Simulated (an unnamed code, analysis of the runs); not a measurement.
# Scatterers in a linear Ag chain, part 3 of 5

Aim: how strongly do single defects scatter electrons in this chain?

unnamed code; DFT PBEsol, plane waves, PAW; relaxation of a chain's period (the session's first sound run).

So far. Step 3 (The wire at its relaxed period): At the computed energy nearest the Fermi level there are 1 channel a spin, and the thermal average gives 1.000 G₀. Step 4 (Relaxation of the scattering region, 12 atoms, spin …): The largest force component on a free atom ends at 0.004 eV/Å, under the limit of 0.03. K ends nearest to Ag at 3.12 Å and Ag at 3.12 Å.

### Step 5. Transmission between the leads, 12 atoms, spin none, defect one Ag replaced by K

This step: DFT PBEsol, plane waves, PAW; transmission of a junction in a chain (unnamed code).

The cell is now read as a scatterer between two semi-infinite leads, named by two sites one period apart. The scattering states in its self-consistent potential are matched to the leads' states at each energy. One point across is taken, as for a wire in vacuum.

File input.yaml:

```yaml
crystal:
  lattice:
    - [7.5, 0.0, 0.0]
    - [0.0, 7.5, 0.0]
    - [0.0, 0.0, 32.1937076455]
  atoms:
    - { symbol: Ag, position: [0.5, 0.5, 0.0] }
    - { symbol: Ag, position: [0.5, 0.5, 0.080630942] }
    - { symbol: Ag, position: [0.5, 0.5, 0.161261884] }
    - { symbol: Ag, position: [0.5, 0.5, 0.241892826] }
    - { symbol: Ag, position: [0.5, 0.5, 0.3228069074] }
    - { symbol: Ag, position: [0.5, 0.5, 0.4032070757] }
    - { symbol: K, position: [0.5, 0.5, 0.5] }
    - { symbol: Ag, position: [0.5, 0.5, 0.5967929243] }
    - { symbol: Ag, position: [0.5, 0.5, 0.6771930926] }
    - { symbol: Ag, position: [0.5, 0.5, 0.758107174] }
    - { symbol: Ag, position: [0.5, 0.5, 0.838738116] }
    - { symbol: Ag, position: [0.5, 0.5, 0.919369058] }
kpoints:
  mp_grid: { grid: [1, 1, 4] }
scf:
  occupations: { method: fermi_dirac, width: 0.05 }
hamiltonian:
  xc: pbesol
output:
  transmission:
    e_range: [-2, 2]
    de: 0.035
    kmesh: [1, 1]
    reduced_basis: true
    leads: [[11, 0]]
  dos: { projected: true, e_range: [-4, 3] }
  write_potential: true
  write_density: true
  volumetric_format: npy
  elf: true
```

The run is started by

```sh
$ dft run input.yaml --threads 4 --pin off --max-ram 8192MiB --backend cpu --events-out ev --progress --plain --runs-dir out
```

Numbers of over 12 decimals in the logs are rounded to 6 here.

The log of the run:

```text
[...]
Crystal: 12 atoms, lattice volume = 1810.896 Å³
Basis set: ecut = 420 eV, 35491 PW (Γ)
Bands: 131, of which v1, the nominal top of the filled ones, is band 109 counted from 1 (108 counted from 0)
Symmetry: 16 space group operations
[...]
k-points: 3 of 4
[...]
SCF iter   1: F=—  HF=-84241.899847 eV  |F-HF|=—  |Δ(HF+E_count)|=         —  Δρ=1.87e-3  dr2=1.78e-1  ethr=1.77e-3  ⟨swp⟩=7.0  Hψ=1644  notcnv=0  defer=15
[...]
SCF iter   9: F=-84241.886160 eV  HF=-84241.886160 eV  |F-HF|=1.02e-8  |Δ(HF+E_count)|=   2.10e-8  Δρ=4.76e-7  dr2=3.27e-9  ethr=4.59e-11  ⟨swp⟩=14.7  Hψ=1646  notcnv=0
SCF 1 converged in 9 iterations: F = -84241.886160 eV  dr2 = 3.27e-9
[...]
transmission: 41 of 246 steps passed
transmission: 82 of 246 steps passed
[...]
transmission: 246 of 246 steps passed
WARN: The output density's exchange-correlation potential varies sharply where the density is thin. Do not read a vacuum level from v_tot or v_xc, or from such a field of the output density. On a cell that repeats whose density bears no net charge and no dipole along the vacuum's axis use v_es (v_loc + v_h of the components); under efield.dipole_correction with no amplitude use v_es + v_field, which holds any externa [...]
SCF converged after 9 iterations
Free energy (F): -84241.886160 eV
[...]
Internal energy: -84241.864467 eV  (E = F + TS)
E sigma→0 (E₀):  -84241.875314 eV
Entropy (-TS):   -0.021694 eV (-1.808 meV/atom)
Fermi energy:    -2.365614 eV
[...]
--- Band table (eV) ---
  k-point 0: bands = [... 105 lower, -3.4228, -3.1881, -2.9808, -2.4946, -2.2448, -1.4062, -1.0858, 0.1314, ... 18 higher]
  k-point 1: bands = [... 105 lower, -3.4075, -3.2165, -2.9397, -2.5718, -2.1436, -1.5604, -0.8955, -0.1982, ... 18 higher]
  k-point 2: bands = [... 105 lower, -3.3905, -3.2431, -2.8949, -2.6379, -2.0378, -1.6941, -0.6591, -0.4596, ... 18 higher]
--- Transmission ---
  basis      : 497 plane waves across, 41 finite elements along
  points     : 1, standing for a mesh of 1 x 1
[...]
crystal 0  : Ag1, at the sites [11, 0], period 2.5958 Å, over 28.55 Å; its Hamiltonian steps by up to 94.9 meV: too much for a lead, lay more layers or, if its atoms are ordered, name the step of that order
[...]
filled         : 30.2 meV over the level at which it is neutral
    channels       : 1.000000e0 a spin
[...]
junction   : crystal 0 to crystal 0, 0.60 to 30.20 Å
    transmission   : 3.753821e-1 a spin
    error estimate : 4.249067e-5 a spin from the reduction of the transverse basis, at the most 9.237919e-5 at -0.775000 eV
    conductance    : 5.1480e13 S/m² at 300 K (5.1470e13 on every other energy)
    error estimate : 0.0 % from the energy spacing and 0.0 % from band edges of the leads and from resonances (wavevectors taken as independent; lower de), 0.0 % from the reduction of the transverse basis, 5.3 % from the steps of its leads' Hamiltonians or their offsets (lay more layers), 1.0 % from the distance to neutral
    resistance     : 1.2165e-2 Ω µm² beyond half of each lead's own
```

The job ended after 25 s (4 threads of Intel Xeon 6975P-C (Granite Rapids), shared host; peak memory 3.2 GiB; 89 s of CPU time).

Numbers from this step:

* energy at zero smearing: -84241.8753 eV
* transmission at the energy nearest the Fermi level, one spin: 0.3754
* step of the lead's Hamiltonian: 94.9 meV
* conductance of the junction: 0.3737 G₀

Transmission, one spin against energy, zero at the Fermi level:

energy (eV), transmission, one spin and a bar:
```
   -2.000      0.001 
   -1.790      0.000 
   -1.615      0.000 
   -1.405      0.000 
   -1.195      0.000 
   -0.985      0.106 ####
   -0.810      0.153 ######
   -0.600      0.142 #####
   -0.390      0.206 ########
   -0.215      0.305 ###########
   -0.005      0.375 ##############
    0.205      0.367 ##############
    0.415      0.353 #############
    0.590      0.364 #############
    0.800      0.409 ###############
    1.010      0.481 ##################
    1.185      0.553 ####################
    1.395      0.642 ########################
    1.605      0.730 ###########################
    1.815      0.815 ##############################
```

Table of open channels of the lead, one spin by energy, zero at the Fermi level:

```
energy (eV)  open channels of the lead, one spin
      -2.00                                    3
      -1.90                                    3
      -1.79                                    1
      -1.69                                    1
      -1.58                                    0
      -1.48                                    0
      -1.37                                    0
      -1.23                                    0
      -1.12                                    1
      -1.02                                    1
      -0.92                                    1
      -0.81                                    1
      -0.70                                    1
      -0.60                                    1
      -0.49                                    1
      -0.39                                    1
      -0.28                                    1
      -0.18                                    1
      -0.07                                    1
      -0.01                                    1
       0.07                                    1
       0.17                                    1
       0.28                                    1
       0.38                                    1
       0.48                                    1
       0.59                                    1
       0.69                                    1
       0.80                                    1
       0.91                                    1
       1.01                                    1
       1.11                                    1
       1.22                                    1
       1.36                                    1
       1.47                                    1
       1.57                                    1
       1.68                                    1
       1.78                                    1
       1.89                                    1
       1.99                                    1
```

Projected DOS an atom over height of the atomic layer and energy from the Fermi level. Layers: Ag Ag Ag Ag Ag Ag K Ag Ag Ag Ag Ag (hydrogen named only where alone); broadened by a Gaussian of 0.15 eV, since few k-points sample the long cell.

Values in states/eV, 22 rows by 12 columns, each cell a mean:
```
 0.4  0.2  0.1  0.4  0.3  0.1  0.5  0.1  0.3  0.4  0.1  0.2
 0.1  0.2  0.1  0.1  0.2  0.1  0.2  0.1  0.2  0.1  0.1  0.2
 0.0  0.5  0.3  0.1  0.5  0.2  0.3  0.2  0.5  0.1  0.3  0.5
 0.1  0.4  0.2  0.1  0.4  0.1  0.3  0.1  0.4  0.1  0.2  0.4
 0.5  0.1  0.5  0.2  0.3  0.3  0.2  0.3  0.3  0.2  0.5  0.1
 0.6  0.2  0.6  0.3  0.4  0.4  0.3  0.4  0.4  0.3  0.6  0.2
 0.2  0.7  0.2  0.7  0.3  0.5  0.3  0.5  0.3  0.7  0.2  0.7
 0.5  0.5  0.3  0.8  0.2  0.5  0.2  0.5  0.2  0.8  0.3  0.5
 0.9  0.5  0.8  0.9  0.1  0.6  0.2  0.6  0.1  0.9  0.8  0.5
 0.9  1.2  1.3  0.7  0.5  0.9  0.2  0.9  0.5  0.7  1.3  1.2
 1.0  1.1  0.8  0.9  1.7  1.7  0.3  1.7  1.7  0.9  0.8  1.1
 0.4  0.4  0.4  0.6  1.0  0.9  0.2  0.9  1.0  0.6  0.4  0.4
 1.5  1.5  1.4  1.1  0.5  0.2  0.0  0.2  0.5  1.1  1.4  1.5
 2.7  3.1  3.1  3.3  1.6  0.4  0.0  0.4  1.6  3.3  3.1  3.1
 3.0  3.3  2.3  5.0  2.9  0.9  0.0  0.9  2.9  5.0  2.3  3.3
 4.0  8.8  3.4  8.6  3.6  1.5  0.0  1.5  3.6  8.6  3.4  8.8
 8.0  8.2  8.1  6.6  7.0  3.9  0.0  3.9  7.0  6.6  8.1  8.2
 7.6  3.7  8.3  3.8  9.5 10.4  0.0 10.4  9.5  3.8  8.3  3.7
 2.8  2.2  2.6  3.1  3.4  9.8  0.0  9.8  3.4  3.1  2.6  2.2
 2.4  2.2  3.1  2.0  1.2  3.8  0.0  3.8  1.2  2.0  3.1  2.2
 3.7  2.6  3.2  2.3  3.8  4.1  0.0  4.1  3.8  2.3  3.2  2.6
 2.0  1.2  1.7  1.8  3.1  2.8  0.0  2.8  3.1  1.8  1.7  1.2
```
Columns: height of the atomic layer (Å) from 0 to 29.6 (not evenly spaced); rows upwards: energy from the Fermi level (eV) from -3.98 to 1.47.

Electrostatic potential energy in the ca plane at fractional y = 0.500, with atoms of Ag and K within 0.2 Å of it. With pseudopotentials it is smooth inside the atoms' cores, unlike the true potential.

Ten even steps from '0' (-40 eV) to '9' (3 eV), each cell a mean:
```
99999999999999999999999999999999999999999999
99999999999999999999999999999999999999999999
99999999999999999999999999999999999999999999
99999999999999999999999999999999999999999999
99999999999999999999999999999999999999999999
99999999999999999999999998888999999999999999
99988999998889999888999988778899998889999888
98754689875468997545789886446889875457998645
87310268741025884101588862002688841014885201
85100058620004772000378850000588730002773000
86200158620014873000488851001688730003784100
98532478853247886323689874125788863236886323
99877899987789998777899887667889987778998777
99999999999999999999999988888899999999999999
99999999999999999999999999889999999999999999
99999999999999999999999999999999999999999999
99999999999999999999999999999999999999999999
99999999999999999999999999999999999999999999
99999999999999999999999999999999999999999999
99999999999999999999999999999999999999999999
```
Columns run along c (16.0 Å, from fractional 0.20 to 0.70 of the cell; values clipped at the 3rd and 97th percentile), rows up along a (7.5 Å). Atoms in or near the plane, at fractional coordinates: Ag at (0.24, 0.50), Ag at (0.32, 0.50), Ag at (0.40, 0.50), K at (0.50, 0.50), Ag at (0.60, 0.50), Ag at (0.68, 0.50).

Valence density in the ca plane at fractional y = 0.500, with atoms of Ag and K within 0.2 Å of it. It is the smooth field of the valence electrons, not physical close to the nuclei.

Values in e/Å³, 11 rows by 16 columns, each cell a mean:
```
 0  0  0  0  0  0  0  0  0  0  0  0  0  0  0  0
 0  0  0  0  0  0  0  0  0  0  0  0  0  0  0  0
 0  0  0  0  0  0  0  0  0  0  0  0  0  0  0  0
 0  0  0  0  0  0  0  0  0  0  0  0  0  0  0  0
 1  6  1  3  4  0  5  1  0  2  1  0  4  3  1  6
 2 14  1  7 10  1 13  3  0  3  2  0 10  7  2 14
 0  3  0  1  2  0  3  1  0  1  1  0  2  1  0  3
 0  0  0  0  0  0  0  0  0  0  0  0  0  0  0  0
 0  0  0  0  0  0  0  0  0  0  0  0  0  0  0  0
 0  0  0  0  0  0  0  0  0  0  0  0  0  0  0  0
 0  0  0  0  0  0  0  0  0  0  0  0  0  0  0  0
```
Columns run along c (16.0 Å, from fractional 0.20 to 0.70 of the cell), rows up along a (7.5 Å). Atoms in or near the plane, at fractional coordinates: Ag at (0.24, 0.50), Ag at (0.32, 0.50), Ag at (0.40, 0.50), K at (0.50, 0.50), Ag at (0.60, 0.50), Ag at (0.68, 0.50).

ELF in the ca plane at fractional y = 0.500, with atoms of Ag and K within 0.2 Å of it. It is the smooth field of the valence electrons, not physical close to the nuclei.

Values, 11 rows by 16 columns, each cell a mean:
```
0.02 0.06 0.02 0.01 0.02 0.03 0.20 0.19 0.06 0.01 0.02 0.10 0.24 0.11 0.02 0.02
0.06 0.10 0.06 0.04 0.05 0.08 0.20 0.24 0.12 0.01 0.03 0.19 0.24 0.15 0.05 0.05
0.13 0.17 0.12 0.11 0.12 0.15 0.23 0.27 0.12 0.01 0.02 0.22 0.25 0.20 0.12 0.12
0.18 0.23 0.18 0.18 0.20 0.19 0.24 0.25 0.10 0.34 0.19 0.18 0.25 0.22 0.18 0.22
0.24 0.53 0.24 0.38 0.45 0.22 0.51 0.33 0.20 0.82 0.63 0.16 0.46 0.39 0.24 0.53
0.30 0.72 0.29 0.51 0.62 0.24 0.70 0.40 0.28 0.77 0.72 0.16 0.62 0.52 0.29 0.72
0.22 0.42 0.22 0.31 0.36 0.20 0.41 0.29 0.16 0.76 0.53 0.16 0.37 0.32 0.22 0.42
0.17 0.21 0.17 0.16 0.18 0.18 0.23 0.26 0.10 0.17 0.09 0.20 0.24 0.22 0.17 0.18
0.11 0.15 0.10 0.09 0.10 0.13 0.22 0.27 0.13 0.01 0.02 0.22 0.25 0.19 0.10 0.10
0.04 0.09 0.04 0.03 0.04 0.06 0.19 0.22 0.10 0.01 0.03 0.17 0.23 0.13 0.04 0.04
0.02 0.06 0.02 0.01 0.01 0.03 0.21 0.18 0.05 0.01 0.02 0.09 0.25 0.11 0.01 0.01
```
Columns run along c (16.0 Å, from fractional 0.20 to 0.70 of the cell), rows up along a (7.5 Å). Atoms in or near the plane, at fractional coordinates: Ag at (0.24, 0.50), Ag at (0.32, 0.50), Ag at (0.40, 0.50), K at (0.50, 0.50), Ag at (0.60, 0.50), Ag at (0.68, 0.50).

By hand: the program gives 5.1480 × 10^13 S/m² over the cell's cross-section of 56.25 Å² = 5.625 × 10^-19 m², so one cell conducts 2.896 × 10^-5 S. Divided by G0 = 2e²/h = 7.748 × 10^-5 S this is 0.374 G0, a resistance of 34.5 kΩ.

The conductance is 0.374 G₀, with 1 channel a spin open in the lead. The lead's Hamiltonian steps by 94.9 meV, which the program calls too much for a lead. The largest term of the program's error estimate is 5 %.

### Step 6. Conductance and thermopower from T(E), 12 atoms

This step: Landauer integrals over the computed T(E), interpolated linearly between its energies (analysis of the runs above).

Conductance and thermopower are moments of T(E) over the thermal window; sliding the window along E stands for a gate that leaves T(E) rigid.

This step gave:

```yaml
conductance_at_300_k_interpolated_from_t_e: 0.3735 G₀
thermopower_at_300_k: -1.989 μV/K
lorenz_number_over_l0: 0.9820
```

T(E) held rigid; rough near sharp steps of T(E). Table of conductance at 300 K by shift of the leads' level:

| shift of the leads' level (eV) | conductance at 300 K (G₀) |
| --- | --- |
| -1.25 | 0.00341 |
| -1.15 | 0.0444 |
| -1.10 | 0.0639 |
| -1.00 | 0.0997 |
| -0.95 | 0.122 |
| -0.85 | 0.149 |
| -0.80 | 0.150 |
| -0.70 | 0.142 |
| -0.60 | 0.144 |
| -0.55 | 0.151 |
| -0.45 | 0.181 |
| -0.40 | 0.203 |
| -0.30 | 0.256 |
| -0.25 | 0.285 |
| -0.15 | 0.335 |
| -0.05 | 0.366 |
| 0.00 | 0.374 |
| 0.10 | 0.375 |
| 0.15 | 0.372 |
| 0.25 | 0.363 |
| 0.30 | 0.359 |
| 0.40 | 0.354 |
| 0.45 | 0.354 |
| 0.55 | 0.361 |
| 0.65 | 0.375 |
| 0.70 | 0.385 |
| 0.80 | 0.410 |
| 0.85 | 0.425 |
| 0.95 | 0.459 |
| 1.00 | 0.477 |
| 1.10 | 0.517 |
| 1.20 | 0.559 |
| 1.25 | 0.580 |
| 1.35 | 0.623 |
| 1.40 | 0.644 |
| 1.50 | 0.686 |
| 1.55 | 0.707 |
| 1.65 | 0.748 |

T(E) held rigid; rough near sharp steps of T(E). Table of thermopower at 300 K by shift of the leads' level:

```csv
shift of the leads' level (eV),thermopower at 300 K (μV/K)
-1.25,-327
-1.10,-38.2
-0.95,-24.5
-0.85,-4.68
-0.70,2.63
-0.55,-9.67
-0.40,-17.0
-0.30,-16.1
-0.15,-9.14
0.00,-1.99
0.15,1.54
0.25,1.80
0.40,0.265
0.55,-2.08
0.70,-4.13
0.80,-5.07
0.95,-5.79
1.10,-5.80
1.25,-5.37
1.35,-5.00
1.50,-4.45
1.65,-4.01
```

The two levels move by half the bias each and T(E) is held rigid. Current from the zero-bias T(E) against bias:

| bias (V) | current from the zero-bias T(E) (μA) |
| --- | --- |
| 0.000 | 0 |
| 0.100 | 2.89 |
| 0.200 | 5.74 |
| 0.300 | 8.52 |
| 0.400 | 11.2 |
| 0.500 | 13.8 |
| 0.600 | 16.2 |
| 0.700 | 18.5 |
| 0.800 | 20.8 |
| 0.900 | 22.9 |
| 1.000 | 24.9 |
| 1.100 | 26.9 |
| 1.200 | 28.9 |
| 1.300 | 30.9 |
| 1.400 | 32.9 |
| 1.500 | 35.0 |
| 1.600 | 37.1 |
| 1.700 | 39.3 |
| 1.800 | 41.5 |
| 1.900 | 43.8 |
| 2.000 | 46.0 |

By hand, Mott's formula: S = −(π²k²T/3e) d ln T/dE, and π²k²T/3e = 7.33 μV/K × eV at 300 K. The computed T is 0.363 at -0.075 eV and 0.378 at +0.065 eV, so d ln T/dE ≈ 0.284 per eV and S ≈ -2.08 μV/K, against -1.99 from the integrals.

The thermopower is -1.99 μV/K. The Lorenz ratio is 0.98, where the Wiedemann-Franz law gives 1. Moving the level by up to 0.1 eV either way gives -6.5 to 0.82 μV/K.

(Continued in part 4 of 5.)

[Logs are printed without paths, hosts, clocks, repeated set-up lines and the standing remarks that a program may print on its own settings, such as how far it seeks lower states.]

[Hosts, paths, dates, database ids (printed as entryN), source tags and the programs' standing remarks are cut or masked in the printed files.]
